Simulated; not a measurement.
# Simulated STM of Mo(100)-(3x1)-Cu, top site, part 2 of 3

What would an STM show on Mo(100)-(3x1)-Cu, top site at several biases?

Plane-wave DFT, LDA, built-in PAW (the session's first sound run).

So far. Step 2 (Relaxing the slab): The work function of the upper face is 4.23 eV.

### Step 3. Band densities for the images

This step: plane-wave DFT, LDA, built-in PAW; Tersoff-Hamann images.

In the Tersoff-Hamann model the current follows the density of the states between the Fermi level and the bias, at the tip's place. That density is a faint tail, so the mesh is dense, empty bands are added and converged tightly, and narrow windows give the spectrum.

input.yaml reads:

```yaml
crystal:
  lattice:
    - [9.45, 0.0, 0.0]
    - [0.0, 3.15, 0.0]
    - [0.0, 0.0, 26.2166391618]
  atoms:
    - { symbol: Mo, position: [0.0, 0.0, 0.3242215735] }
    - { symbol: Mo, position: [0.33333333, 0.0, 0.3242215735] }
    - { symbol: Mo, position: [0.66666667, 0.0, 0.3242215735] }
    - { symbol: Mo, position: [0.16666667, 0.5, 0.3842979238] }
    - { symbol: Mo, position: [0.5, 0.5, 0.3842979238] }
    - { symbol: Mo, position: [0.83333333, 0.5, 0.3842979238] }
    - { symbol: Mo, position: [0.0, 0.0, 0.4406645076] }
    - { symbol: Mo, position: [0.3342022896, 0.0, 0.4413683475] }
    - { symbol: Mo, position: [0.6657977104, 0.0, 0.4413683475] }
    - { symbol: Mo, position: [0.1680794397, 0.5, 0.5017629349] }
    - { symbol: Mo, position: [0.5, 0.5, 0.5039501699] }
    - { symbol: Mo, position: [0.8319205603, 0.5, 0.5017629349] }
    - { symbol: Mo, position: [0.0, 0.0, 0.5541120845] }
    - { symbol: Mo, position: [0.3275784254, 0.0, 0.5545292031] }
    - { symbol: Mo, position: [0.6724215746, 0.0, 0.5545292031] }
    - { symbol: Cu, position: [0.0, 0.0, 0.6438422818] }
kpoints:
  mp_grid: { grid: [8, 20, 1] }
hamiltonian:
  xc: lda
scf:
  occupations: { method: fermi_dirac, width: 0.05 }
  convergence: { dr2_threshold: 1.0e-09 }
  n_extra_bands: 31
efield:
  axis: 3
  dipole_correction: true
  ramp_position: 0.97
  ramp_width: 0.06
output:
  band_densities:
    - { e_range: [-0.2, 0] }
    - { e_range: [-0.7, 0] }
    - { e_range: [-1.5, 0] }
    - { e_range: [0, 0.2] }
    - { e_range: [0, 0.7] }
    - { e_range: [0, 1.5] }
    - { e_range: [-2.0, -1.8] }
    - { e_range: [-1.8, -1.6] }
    - { e_range: [-1.6, -1.4] }
    - { e_range: [-1.4, -1.2] }
    - { e_range: [-1.2, -1.0] }
    - { e_range: [-1.0, -0.8] }
    - { e_range: [-0.8, -0.6] }
    - { e_range: [-0.6, -0.4] }
    - { e_range: [-0.4, -0.2] }
    - { e_range: [0.2, 0.4] }
    - { e_range: [0.4, 0.6] }
    - { e_range: [0.6, 0.8] }
    - { e_range: [0.8, 1.0] }
    - { e_range: [1.0, 1.2] }
    - { e_range: [1.2, 1.4] }
    - { e_range: [1.4, 1.6] }
    - { e_range: [1.6, 1.8] }
    - { e_range: [1.8, 2.0] }
  band_residual_tolerance: 0.0001
  dos: { projected: true, e_range: [-5, 4] }
  write_potential: true
  write_density: true
  volumetric_format: npy
```

Run with:

```console
> dft run input.yaml --threads 4 --pin off --max-ram 6144MiB --backend cpu --events-out ev --progress --plain --runs-dir out
```

Numbers of over 12 decimals in the logs are rounded to 6 here.

What it wrote:

```text
[...]
Crystal: 16 atoms, lattice volume = 780.404 Å³
Basis set: ecut = 420 eV, 15239 PW (Γ)
Bands: 146, of which v1, the nominal top of the filled ones, is band 115 counted from 1 (114 counted from 0)
Symmetry: 4 space group operations
[...]
k-points: 55 of 160
[...]
SCF iter   1: F=—  HF=-79182.705764 eV  |F-HF|=—  |Δ(HF+E_count)|=         —  Δρ=1.13e-2  dr2=1.20e1  ethr=1.77e-3  p=0.117 e·Å  D=2.71e-2 V/Å  ΔV_dip=-0.71 eV  dr2_dipole=4.27e0  V_vac-E_F(+/−)=3.66/4.37 eV  ⟨swp⟩=9.5  Hψ=37120  notcnv=0  defer=165
[...]
SCF iter  14: F=-79182.377408 eV  HF=-79182.377408 eV  |F-HF|=1.31e-10  |Δ(HF+E_count)|=   1.22e-8  Δρ=3.63e-7  dr2=8.83e-10  ethr=1.00e-12  p=0.017 e·Å  D=4.04e-3 V/Å  ΔV_dip=-0.11 eV  dr2_dipole=2.17e-11  V_vac-E_F(+/−)=4.23/4.34 eV  ⟨swp⟩=18.1  Hψ=29106  notcnv=0
SCF 1 converged in 14 iterations: F = -79182.377408 eV  dr2 = 8.83e-10
[...]
NSCF: frozen V_eff on 49 k-points
efield: sawtooth ramp at fractional position 0.9700 (kept from the solve that this one continues, or follows in the run), width 0.0600; the density the first Hamiltonian is built on has a dipole p = 0.017 e·Å; the dipole correction subtracts the counter field D = 4.04e-3 V/Å, which shifts the + side's vacuum level by -0.11 eV against the − side's; the planar-averaged density in the ramp window peaks in size at 2.3e-6 e/Å³
WARN: The input density's exchange-correlation potential varies sharply where the density is thin. Do not read a vacuum level from v_tot or v_xc, or from such a field of the output density. On a cell that repeats whose density bears no net charge and no dipole along the vacuum's axis use v_es (v_loc + v_h of the components); under efield.dipole_correction with no amplitude use v_es + v_field, which holds any external [...]
SCF converged after 14 iterations
Free energy (F): -79182.377408 eV
[...]
Internal energy: -79182.197278 eV  (E = F + TS)
E sigma→0 (E₀):  -79182.287343 eV
Entropy (-TS):   -0.180130 eV (-11.258 meV/atom)
Fermi energy:    3.608159 eV
Dipole field:    D = 0.004040 V/Å  (p = 0.017423 e·Å, saw-weighted, corrected)
Work function:   Φ+ = 4.2294 eV   Φ− = 4.3353 eV
[...]
--- Band table (eV; the first three rows and the last of 55) ---
  k-point 0: bands = [... 111 lower, 3.2175, 3.2433, 3.2823, 3.4649, 3.4995, 3.5053, 3.5310, 3.7919, ... 27 higher]
  k-point 1: bands = [... 111 lower, 3.1493, 3.2363, 3.2509, 3.3273, 3.5330, 3.6594, 3.7072, 3.7198, ... 27 higher]
  k-point 2: bands = [... 111 lower, 3.0866, 3.1861, 3.1973, 3.2837, 3.5730, 3.5812, 3.6507, 3.9277, ... 27 higher]
  k-point 54: bands = [... 111 lower, 3.6165, 3.8191, 3.8351, 3.8826, 4.0200, 4.0699, 4.7229, 4.7442, ... 27 higher]
--- Band densities, each state counted as filled ---
  window                                       electrons  max residual (eV)  cut levels
  e_range: [-0.2, 0]                            4.162500             2.9e-6           0
  e_range: [-0.7, 0]                           12.275000             2.9e-6           0
  e_range: [-1.5, 0]                           25.612500             2.9e-6           0
  e_range: [0, 0.2]                             3.825000             2.3e-5           0
  e_range: [0, 0.7]                            11.600000             4.6e-5           0
  e_range: [0, 1.5]                            29.700000             4.8e-5           0
  e_range: [-2, -1.8]                           6.125000             2.4e-6           0
  e_range: [-1.8, -1.6]                         4.487500             2.4e-6           0
  e_range: [-1.6, -1.4]                         2.962500             2.2e-6           0
  e_range: [-1.4, -1.2]                         3.612500             2.4e-6           0
  e_range: [-1.2, -1]                           3.375000             2.4e-6           0
  e_range: [-1, -0.8]                           3.487500             2.3e-6           0
  e_range: [-0.8, -0.6]                         2.925000             2.4e-6           0
  e_range: [-0.6, -0.4]                         3.337500             2.3e-6           0
  e_range: [-0.4, -0.2]                         3.200000             2.3e-6           0
  e_range: [0.2, 0.4]                           3.025000             2.7e-5           0
  e_range: [0.4, 0.6]                           3.175000             4.6e-5           0
  e_range: [0.6, 0.8]                           3.287500             4.9e-5           0
  e_range: [0.8, 1]                             3.937500             3.3e-5           0
  e_range: [1, 1.2]                             3.987500             3.3e-5           0
  e_range: [1.2, 1.4]                           5.587500             4.0e-5           0
  e_range: [1.4, 1.6]                           5.312500             4.8e-5           0
  e_range: [1.6, 1.8]                           4.025000             3.4e-5           0
  e_range: [1.8, 2]                             4.675000             3.1e-5           0
```

It took 11 min on 4 threads of Arm Neoverse V1, shared host; peak memory 5.1 GiB.

This step gave:

```
energy at zero smearing        : -79182.2873 eV
work function, upper face      : 4.229 eV
work function, lower face      : 4.335 eV
dipole along the normal        : 0.01742 e·Å
decay constant at -0.2 V       : 1.157 Å⁻¹
decay constant at -0.7 V       : 1.189 Å⁻¹
decay constant at -1.5 V       : 1.220 Å⁻¹
decay constant at +0.2 V       : 1.150 Å⁻¹
decay constant at +0.7 V       : 1.111 Å⁻¹
decay constant at +1.5 V       : 0.9643 Å⁻¹
step between the vacuum levels : -0.1059 eV
```

Tip height over the top atom over a1 and a2. Constant current at the density 1.193e-06 e/Å^3, sample bias +0.2 V.

Values in Å, 12 rows by 16 columns, each cell a mean:
```
4.38 4.33 4.22 4.03 3.80 3.51 3.29 3.17 3.15 3.25 3.45 3.74 3.98 4.19 4.31 4.37
4.37 4.33 4.22 4.02 3.80 3.51 3.28 3.17 3.15 3.24 3.45 3.73 3.97 4.18 4.31 4.36
4.36 4.32 4.21 4.01 3.79 3.50 3.28 3.16 3.15 3.24 3.44 3.72 3.96 4.17 4.30 4.36
4.35 4.31 4.20 4.00 3.78 3.49 3.27 3.16 3.15 3.23 3.43 3.71 3.95 4.16 4.29 4.34
4.34 4.30 4.19 3.99 3.77 3.48 3.27 3.16 3.14 3.23 3.43 3.70 3.94 4.15 4.28 4.34
4.34 4.29 4.18 3.99 3.76 3.48 3.27 3.16 3.14 3.23 3.42 3.70 3.93 4.14 4.27 4.33
4.34 4.30 4.18 3.99 3.76 3.48 3.27 3.16 3.14 3.23 3.42 3.70 3.93 4.14 4.27 4.33
4.34 4.30 4.19 4.00 3.77 3.49 3.27 3.16 3.15 3.23 3.43 3.71 3.94 4.15 4.28 4.34
4.36 4.31 4.20 4.01 3.78 3.50 3.28 3.16 3.15 3.24 3.44 3.72 3.95 4.16 4.29 4.35
4.37 4.32 4.21 4.02 3.79 3.50 3.28 3.17 3.15 3.24 3.44 3.73 3.96 4.17 4.30 4.36
4.37 4.33 4.22 4.03 3.80 3.51 3.29 3.17 3.15 3.25 3.45 3.74 3.97 4.18 4.31 4.37
4.38 4.34 4.22 4.03 3.80 3.51 3.29 3.17 3.15 3.25 3.45 3.74 3.98 4.19 4.31 4.37
```
Columns: a1 from 0 to 0.984; rows upwards: a2 from 0 to 0.958.

Tip height over the top atom over a1 and a2. Constant current at the density 5.060e-06 e/Å^3, sample bias +0.7 V.

Ten even steps from '_' (3.03 Å) to '@' (4.45 Å):
```
@@@@@@%%##**==::..__________::--++##%%@@@@@@
@@@@@@%%##**==::..__________::--++##%%@@@@@@
@@@@@@%%##++==::..__________..--++**%%@@@@@@
@@@@@@%%##++==::..__________..--++**%%@@@@@@
@@@@@@%%##++==::..__________..--++**%%@@@@@@
@@@@@@%%##++==::..__________..--++**%%%%@@@@
@@@@@@%%##++--::____________..--++**##%%@@@@
@@@@@@%%##++--::____________..--++**##%%@@@@
@@@@@@%%##++--::____________..--++**##%%@@@@
@@@@%%%%##++--::____________..--==**##%%@@@@
@@@@%%%%**++--::____________..--==**##%%@@@@
@@@@%%%%**++--::____________..--==**##%%@@@@
@@@@%%%%**++--::____________..--==**##%%@@@@
@@@@%%%%##++--::____________..--==**##%%@@@@
@@@@@@%%##++--::____________..--++**##%%@@@@
@@@@@@%%##++--::____________..--++**##%%@@@@
@@@@@@%%##++--::____________..--++**##%%@@@@
@@@@@@%%##++==::..__________..--++**%%%%@@@@
@@@@@@%%##++==::..__________..--++**%%@@@@@@
@@@@@@%%##++==::..__________..--++**%%@@@@@@
@@@@@@%%##++==::..__________..--++**%%@@@@@@
@@@@@@%%##**==::..__________::--++##%%@@@@@@
@@@@@@%%##**==::..__________::--++##%%@@@@@@
@@@@@@%%##**==::..__________::--++##%%@@@@@@
```
Columns: a1 from 0 to 0.984; rows upwards: a2 from 0 to 0.958.

Tip height over the top atom over a1 and a2. Constant current at the density 3.466e-05 e/Å^3, sample bias +1.5 V.

Ten even steps from '0' (2.98 Å) to '9' (4.47 Å):
```
9998754210000023568999
9998754210000023568999
9998754210000013568999
9998754210000013568999
9998754210000013568999
9998753210000013568999
9998753210000013568999
9998753210000013568999
9998753210000013568899
9998753210000013568899
9998753210000013567899
9998753210000013567899
9998753210000013567899
9998753210000013568899
9998753210000013568899
9998753210000013568999
9998753210000013568999
9998753210000013568999
9998754210000013568999
9998754210000013568999
9998754210000013568999
9998754210000023568999
9998754210000023568999
9998754210000023568999
```
Columns: a1 from 0 to 0.984; rows upwards: a2 from 0 to 0.958.

Tip height over the top atom over a1 and a2. Constant current at the density 5.653e-06 e/Å^3, sample bias -1.5 V.

Ten even steps from '0' (2.99 Å) to '9' (4.37 Å):
```
9998765310000124678999
9998765310000124678999
9998765310000124678999
9998764310000124678999
9998764310000124678999
9998764310000124578999
9998764310000124578999
9998764310000124578999
9998764310000124578999
9998764310000124578999
9998764310000124578999
9998764310000124578999
9998764310000124578999
9998764310000124578999
9998764310000124578999
9998764310000124578999
9998764310000124578999
9998764310000124578999
9998764310000124678999
9998764310000124678999
9998765310000124678999
9998765310000124678999
9998765310000124678999
9998765310000124678999
```
Columns: a1 from 0 to 0.984; rows upwards: a2 from 0 to 0.958.

Density over a1 and a2. Constant height 4 Å over the top atom, sample bias +0.7 V.

Ten even steps from '0' (0.07 × 1e-5 e/Å³) to '9' (1.47 × 1e-5 e/Å³):
```
9975321000000001135789
9975321000000001135789
9975321000000000135789
9875321000000000134689
9875321000000000134689
9875321000000000134689
8865321000000000134678
8865321000000000124678
8764321000000000124678
8764311000000000124678
8764311000000000124578
8764311000000000124578
8764311000000000124578
8764311000000000124678
8764321000000000124678
8865321000000000124678
8865321000000000134678
9875321000000000134689
9875321000000000134689
9875321000000000134689
9975321000000000135789
9975321000000001135789
9975321000000001135789
9975321000000001135799
```
Columns: a1 from 0 to 0.984; rows upwards: a2 from 0 to 0.958.

Table of local density of states 4 A over the top atom by energy, zero at the Fermi level; values in e/(Å³ eV):

```tsv
energy (eV)	mean over the cell	over Cu (atom 16)
-1.90	3.0e-6	7.5e-6
-1.70	2.9e-6	8.1e-6
-1.50	1.6e-6	4.4e-6
-1.30	3.8e-6	1.1e-5
-1.10	3.7e-6	1.0e-5
-0.90	2.9e-6	7.6e-6
-0.70	1.6e-6	3.9e-6
-0.50	4.4e-6	9.5e-6
-0.30	6.1e-6	1.7e-5
-0.10	4.7e-6	1.2e-5
0.10	6.0e-6	1.5e-5
0.30	6.9e-6	2.0e-5
0.50	9.5e-6	3.0e-5
0.70	9.8e-6	2.5e-5
0.90	2.5e-5	7.1e-5
1.10	2.4e-5	5.8e-5
1.30	4.2e-5	1.1e-4
1.50	2.2e-4	5.7e-4
1.70	1.3e-4	3.4e-4
1.90	4.1e-4	0.00113
```

States from 0 to 1.5 eV. Planar mean of the window's density against height over the top atom:

```tsv
height over the top atom (Å)	planar mean of the window's density (e/Å³)
1.50	0.00336
1.75	0.00225
2.00	0.00147
2.25	9.4e-4
2.50	6.0e-4
2.75	3.8e-4
3.00	2.4e-4
3.25	1.5e-4
3.50	9.1e-5
3.75	5.6e-5
4.00	3.5e-5
4.25	2.1e-5
4.50	1.3e-5
4.75	8.1e-6
5.00	5.0e-6
5.25	3.1e-6
5.50	1.9e-6
5.75	1.2e-6
6.00	7.3e-7
6.25	4.6e-7
6.50	2.9e-7
6.75	1.8e-7
7.00	1.1e-7
7.25	7.1e-8
```

Projected DOS per atom over height of the atomic layer and energy from the Fermi level. Layers: Mo3 Mo3 Mo3 Mo3 Mo3 Cu from below.

Values in states/eV, 22 rows by 6 columns, each cell a mean:
```
1.1 1.8 1.9 1.7 1.2 0.3
0.9 1.3 1.9 1.5 1.4 0.4
1.3 1.5 1.6 1.5 1.3 0.3
2.4 1.7 1.6 1.4 1.5 0.2
1.6 1.1 1.2 0.9 1.0 0.1
1.6 0.7 1.1 0.6 1.1 0.4
1.6 0.6 0.8 0.5 1.4 0.5
2.7 0.5 0.8 0.4 1.9 0.4
1.8 0.4 0.5 0.6 2.1 0.5
1.9 0.9 0.4 0.7 1.2 0.4
1.4 0.7 0.7 0.7 1.4 0.7
1.3 0.9 1.1 0.9 1.2 0.9
1.4 1.1 1.1 1.2 1.4 5.7
1.5 1.2 0.9 1.3 1.2 8.8
1.2 1.3 0.9 1.2 1.2 7.7
1.3 1.9 1.2 1.7 1.3 4.1
0.9 1.6 1.6 1.7 1.3 1.4
1.3 1.9 1.7 1.7 1.3 0.7
0.6 1.1 1.4 1.3 1.0 0.4
0.4 1.0 1.2 1.0 0.6 0.1
0.4 1.2 1.7 1.3 0.5 0.1
0.3 1.0 1.3 1.1 0.5 0.1
```
Columns: height of the atomic layer (Å) from 8.5 to 16.9 (not evenly spaced); rows upwards: energy from the Fermi level (eV) from -4.97 to 2.45.

Band density in the ca plane at fractional y = 0.000, with atoms of Mo and Cu within 0.2 Å of it.

Values in units of 1e-2 Å⁻³, 13 rows by 16 columns, each cell a mean:
```
6.0 6.9 0.4 1.5 1.9 0.5 4.0 4.2 0.6 2.7 0.3 0.0 0.0 0.0 0.0 0.0
2.3 1.3 0.3 0.5 0.6 0.3 0.8 1.6 0.5 0.3 0.1 0.0 0.0 0.0 0.0 0.0
2.1 1.0 0.3 0.5 0.5 0.2 0.8 1.7 0.5 0.1 0.0 0.0 0.0 0.0 0.0 0.0
5.4 6.5 0.4 1.4 1.7 0.4 4.4 4.5 0.5 0.1 0.0 0.0 0.0 0.0 0.0 0.0
6.6 7.8 0.4 1.8 2.6 0.4 4.6 5.2 0.7 0.1 0.0 0.0 0.0 0.0 0.0 0.0
3.2 2.4 0.2 0.6 0.7 0.2 1.5 2.0 0.5 0.1 0.0 0.0 0.0 0.0 0.0 0.0
1.7 0.7 0.2 0.3 0.5 0.2 0.4 1.0 0.4 0.1 0.0 0.0 0.0 0.0 0.0 0.0
4.4 4.0 0.3 0.8 1.1 0.3 2.5 3.0 0.6 0.1 0.0 0.0 0.0 0.0 0.0 0.0
6.6 8.3 0.5 2.0 2.7 0.5 4.9 5.3 0.6 0.1 0.0 0.0 0.0 0.0 0.0 0.0
4.5 4.6 0.4 1.0 1.1 0.3 3.4 3.9 0.5 0.1 0.0 0.0 0.0 0.0 0.0 0.0
1.8 0.7 0.3 0.5 0.5 0.2 0.5 1.4 0.5 0.1 0.1 0.0 0.0 0.0 0.0 0.0
3.0 2.2 0.3 0.6 0.7 0.3 1.4 2.1 0.5 0.4 0.2 0.0 0.0 0.0 0.0 0.0
6.8 8.2 0.5 1.9 2.4 0.5 4.3 4.4 0.8 4.9 0.3 0.0 0.0 0.0 0.0 0.0
```
Columns run along c (16.0 Å, from fractional 0.29 to 0.90 of the cell), rows up along a (9.4 Å). Atoms in or near the plane, at fractional coordinates: Mo at (0.32, 0.00), Mo at (0.32, 0.33), Mo at (0.32, 0.67), Mo at (0.44, 0.00), Mo at (0.44, 0.33), Mo at (0.44, 0.67), Mo at (0.55, 0.00), Mo at (0.55, 0.33), Mo at (0.55, 0.67), Cu at (0.64, 0.00).

Band density in the ca plane at fractional y = 0.000, with atoms of Mo and Cu within 0.2 Å of it.

Ten steps, logarithmic in the rise over the least value, from '0' (0.00 Å⁻³) to '9' (0.50 Å⁻³), each cell a mean:
```
68888521356664334788863268752100000000000000
67887521244443234677764233442100000000000000
56654321233332223445553222321100000000000000
45443211222322112234443222111000000000000000
45543211223332112345543211100000000000000000
56766421233432124567754211000000000000000000
68888521245553225788864210000000000000000000
57887521356664234788864210000000000000000000
68888521355564234788875311000000000000000000
67887421234443224677764311000000000000000000
55554311223332113445543211000000000000000000
45443111222222112234443211000000000000000000
45543211222322112344443211000000000000000000
56766421233432123566654311000000000000000000
68887521245554224788865311000000000000000000
57887521356664334788864311000000000000000000
68888521356554235788864210000000000000000000
67877521244442124677864211000000000000000000
56654311223332113455654211000000000000000000
45443211222322112234543221110000000000000000
45543211223332222344543222221000000000000000
56766421233433224566654222332100000000000000
68888521355554334788864245542100000000000000
67887521366665334688753269852100000000000000
```
Columns run along c (16.0 Å, from fractional 0.29 to 0.90 of the cell), rows up along a (9.4 Å). Atoms in or near the plane, at fractional coordinates: Mo at (0.32, 0.00), Mo at (0.32, 0.33), Mo at (0.32, 0.67), Mo at (0.44, 0.00), Mo at (0.44, 0.33), Mo at (0.44, 0.67), Mo at (0.55, 0.00), Mo at (0.55, 0.33), Mo at (0.55, 0.67), Cu at (0.64, 0.00).

Band density in the ca plane at fractional y = 0.000, with atoms of Mo and Cu within 0.2 Å of it.

Ten steps, logarithmic in the rise over the least value, from '0' (0.0 Å⁻³) to '9' (1.4 Å⁻³), each cell a mean:
```
57777532355554334677753268742100000000000000
56666432344443334566643233432100000000000000
44443322233332223344432222221000000000000000
34332212222222222233332111110000000000000000
34433222222222222334432111000000000000000000
45555322233332223455543210000000000000000000
57776532345553234677753210000000000000000000
57777532355554334677753210000000000000000000
57777532345554334677764210000000000000000000
56666432344443223565543210000000000000000000
44443322233332223333432110000000000000000000
33332212222222222223332110000000000000000000
34433222222222222233332110000000000000000000
45554322233333223444443210000000000000000000
57776432345553234676653210000000000000000000
57776532345554334677764210000000000000000000
57777532355554234677753210000000000000000000
56666432344443224566653210000000000000000000
44443322233332223344442110000000000000000000
33332212222222222233332111100000000000000000
34433222222222222334432212211000000000000000
45555322233333233455542223321100000000000000
57776532345553334566653246542100000000000000
57777532356554334677753279952100000000000000
```
Columns run along c (16.0 Å, from fractional 0.29 to 0.90 of the cell), rows up along a (9.4 Å). Atoms in or near the plane, at fractional coordinates: Mo at (0.32, 0.00), Mo at (0.32, 0.33), Mo at (0.32, 0.67), Mo at (0.44, 0.00), Mo at (0.44, 0.33), Mo at (0.44, 0.67), Mo at (0.55, 0.00), Mo at (0.55, 0.33), Mo at (0.55, 0.67), Cu at (0.64, 0.00).

By hand: a state at energy E under a flat barrier decays with κ = 0.512 √(barrier in eV) Å⁻¹. For the window at +0.2 V the mean barrier is 4.23 − (+0.10) = 4.13 eV, so κ = 1.04 Å⁻¹ for states at the zone centre; the fit gives 1.15 Å⁻¹. It is larger, as for states with momentum along the surface, which decay faster.

Over the biases and setpoints the corrugation runs from 1.3 to 1.5 Å.

(Continued in part 3 of 3.)

[Logs are printed without paths, hosts, clocks, repeated set-up lines and the standing remarks that a program may print on its own settings, such as how far it seeks lower states.]

[Hosts, paths, dates, database ids (printed as entryN), source tags and the programs' standing remarks are cut or masked in the printed files.]
